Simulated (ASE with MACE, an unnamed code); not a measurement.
# Trimethylsilyl dimethylamine on hydroxylated alpha-Al2O3(0001): reaction energies

Which steps of the reaction of trimethylsilyl dimethylamine with hydroxylated alpha-Al2O3(0001) release energy, and how far does that hang on the level of theory?

Calculated with the unnamed code: Kohn-Sham DFT, PBE+D3(BJ), PAW (set soft_2), plane waves; cutoff 420 eV, fermi-dirac smearing of 0.025 eV (for the slabs). Every cell is relaxed with this functional, then solved at fixed geometry with r2SCAN+D4, PBE+D3(BJ) on a denser mesh, PBE, RPBE+D3(BJ) and HSE06+D3(BJ). Cutoffs: 420 eV for PBE+D3(BJ), PBE, RPBE+D3(BJ) and HSE06+D3(BJ); 500 eV for r2SCAN+D4.

**The cells**

The cell holds 76 atoms: 16 Al, 36 O and 24 H. Cell: a = 9.580 Å, b = 9.580 Å, c = 22.300 Å, α = 90.0°, β = 90.0°, γ = 120.0°. It derives from Al2O3 (hydroxylated alpha-Al2O3(0001)). The starting structure: Corundum (0001), 2 x 2 cells, three layers of O, the outer two all OH (lattice constants typed as starting values near PBE's), about 15 Å of vacuum, lower atoms held. Vacuum lies along c. 32 atoms are held.

- Trimethylsilyl dimethylamine after losing dimethylamine on hydroxylated alpha-Al2O3(0001): the H of one O-H group replaced by the Si fragment of trimethylsilyl dimethylamine less one ligand, eased by MACE.
- Trimethylsilyl dimethylamine fragment with one ligand changed to OH on hydroxylated alpha-Al2O3(0001): the bound fragment with one more ligand replaced by OH, eased by MACE.

Molecules sit alone in boxes of 12 to 17 Å, at Γ at every level, with a smearing of 0.01 eV.

The input of the single point on the relaxed bare surface:

```yaml
crystal:
  lattice:
    - [9.58, 0.0, 0.0]
    - [-4.79, 8.29652, 0.0]
    - [0.0, 0.0, 22.3]
  atoms:
    - { symbol: Al, position: [0.00466, 0.99967, 0.14506] }
    - { symbol: Al, position: [0.34142, 0.17341, 0.22808] }
    - { symbol: Al, position: [0.17243, 0.33447, 0.1296] }
    - { symbol: Al, position: [0.17153, 0.3337, 0.24452] }
    [... 70 atom lines left out ...]
    - { symbol: H, position: [0.75832, 0.74072, 0.31756] }
    - { symbol: H, position: [0.75941, 0.51138, 0.31848] }
kpoints:
  mp_grid: { grid: [1, 1, 1] }
hamiltonian:
  xc: pbe
  dispersion: d3bj
scf:
  occupations: { method: fermi_dirac, width: 0.025 }
output:
  forces: true
  populations: true
  dos:
    method: { smearing: { sigma: 0.08 } }
    de: 0.1
    projected:
      site_lists:
        Al: [Al]
        H: [H]
        O: [O]
        slab: [... 76 sites ...]
  eigenvalues: true
  write_density: true
  write_potential: true
  volumetric_format: npy
```

```
                                                                                                 cell         formula  k-mesh  relaxation steps  gain on relaxing (eV)  free energy, PBE+D3(BJ) (eV)  Kohn-Sham gap (eV)  time of its runs on this page
                                                                       hydroxylated alpha-Al2O3(0001)      Al16H24O36   1×1×1                 3                   0.02                    -29478.692                4.34                        1.9 min
            trimethylsilyl dimethylamine after losing dimethylamine on hydroxylated alpha-Al2O3(0001)  Al16SiH32C3O36   1×1×1                19                   0.19                    -30998.214                4.30                        3.2 min
trimethylsilyl dimethylamine fragment with one ligand changed to OH on hydroxylated alpha-Al2O3(0001)  Al16SiH30C2O37   1×1×1                15                   0.31                    -31283.088                4.05                        2.9 min
                                                                                                  CH4             H4C   1×1×1                 4                   0.10                      -315.741                8.89                           20 s
                                                                                                  H2O             H2O   1×1×1                 4                   0.15                      -599.231                6.23                           19 s
                                                                                        dimethylamine           H7C2N   1×1×1                 9                   0.28                      -998.564                4.42                           46 s
                                                                         trimethylsilyl dimethylamine        SiH15C5N   1×1×1                19                   0.19                     -2517.619                4.01                        2.4 min
```

The gap is that between the highest filled and lowest empty Kohn-Sham level; a dash marks none computed or no clear gap. Times come from shared hosts and are rough.

**Reaction energies**

Products less reactants, from the free energies above and their like at the other levels, in eV; negative values release energy:

| change | PBE+D3(BJ) | r2SCAN+D4 | PBE+D3(BJ), denser mesh | PBE | RPBE+D3(BJ) | HSE06+D3(BJ) |
| --- | --- | --- | --- | --- | --- | --- |
| ligand exchange: surface + trimethylsilyl dimethylamine → bound fragment + dimethylamine | -0.47 | -0.49 | -0.48 | 0.07 | -0.61 | -0.58 |
| co-reactant step: bound fragment + H2O → OH + CH4 | -1.38 | -1.54 | -1.37 | -1.48 | -1.26 | -1.43 |

Worked for the first row at PBE+D3(BJ): (-30998.214) + (-998.564) − (-29478.692) − (-2517.619) = -0.467 eV (from unrounded energies).

**What the relaxations did**

Bonds are pairs closer than 1.18 times the sum of covalent radii, pairs of two metal atoms left out; a bond counts as made or broken only if it crosses from under that bound to over 1.3 times, or back. All concern the added atoms.

| cell | bonds to the surface at the end | nearest contact (Å) | made in DFT | broken in DFT | largest move (Å) |
| --- | --- | --- | --- | --- | --- |
| trimethylsilyl dimethylamine after losing dimethylamine on hydroxylated alpha-Al2O3(0001) | 1 O–Si | Si–O 1.67 | none | none | 1.11 |
| trimethylsilyl dimethylamine fragment with one ligand changed to OH on hydroxylated alpha-Al2O3(0001) | 1 O–Si | Si–O 1.63 | none | none | 1.24 |

**Findings**

Row 1 releases 0.47 eV at PBE+D3(BJ). At the same geometries the levels give -0.61 (RPBE+D3(BJ)) to 0.07 eV (PBE), so its sign hangs on the dispersion term, the denser mesh moves it by -0.02 eV and the D3 term supplies -0.54 eV of it. Row 2 releases 1.38 eV at PBE+D3(BJ). At the same geometries the levels give -1.54 (r2SCAN+D4) to -1.26 eV (RPBE+D3(BJ)), the denser mesh moves it by +0.01 eV and the D3 term supplies +0.10 eV of it.

Limits: These are static energies with no barriers, zero-point energy or heat. All slabs, the starting one too, were first eased by a machine-learned potential, and one starting arrangement a cell was relaxed; others may lie lower. Only one face is changed, and the cells carry no dipole correction. Levels with D3 or D4 differ in the size of their dispersion terms as well as in the functional. In some runs the program notes that the exchange-correlation potential is rough where the density is thin.

Measured cost of this study's runs, whether or not they are used above, on shared hosts:

| program | run | level | atoms | k-mesh | cutoff | hardware | runs | wall time |
| --- | --- | --- | --- | --- | --- | --- | --- | --- |
| unnamed code | SCF | PBE+D3(BJ) | 3 to 88 | 1×1×1 to 2×2×1 | 420 eV | 4 threads of Intel Xeon 6975P-C (Granite Rapids) | 8 | 1.1 to 14 s each |
| unnamed code | relaxation of atoms | PBE+D3(BJ) | 3 to 88 | 1×1×1 | 420 eV | 4 threads of Intel Xeon 6975P-C (Granite Rapids) | 7 | 3.2 to 69 s each |
| unnamed code | SCF and DOS | PBE+D3(BJ) | 3 to 88 | 1×1×1 | 420 eV | 4 threads of Intel Xeon 6975P-C (Granite Rapids) | 7 | 1.1 to 7.7 s each |
| unnamed code | SCF | r2SCAN+D4 | 3 to 88 | 1×1×1 | 500 eV | 4 threads of Intel Xeon 6975P-C (Granite Rapids) | 7 | 7.9 to 51 s each |
| unnamed code | SCF | PBE | 3 to 88 | 1×1×1 | 420 eV | 4 threads of Intel Xeon 6975P-C (Granite Rapids) | 7 | 1.2 to 4.7 s each |
| unnamed code | SCF | RPBE+D3(BJ) | 3 to 88 | 1×1×1 | 420 eV | 4 threads of Intel Xeon 6975P-C (Granite Rapids) | 7 | 1 to 4.5 s each |
| unnamed code | SCF | HSE06+D3(BJ) | 3 to 88 | 1×1×1 | 420 eV | 4 threads of Intel Xeon 6975P-C (Granite Rapids) | 7 | 3.4 to 72 s each |

[Logs are printed without paths, hosts, clocks, repeated set-up lines and the standing remarks that a program may print on its own settings, such as how far it seeks lower states.]

[Hosts, paths, dates, database ids (printed as entryN), source tags and the programs' standing remarks are cut or masked in the printed files.]
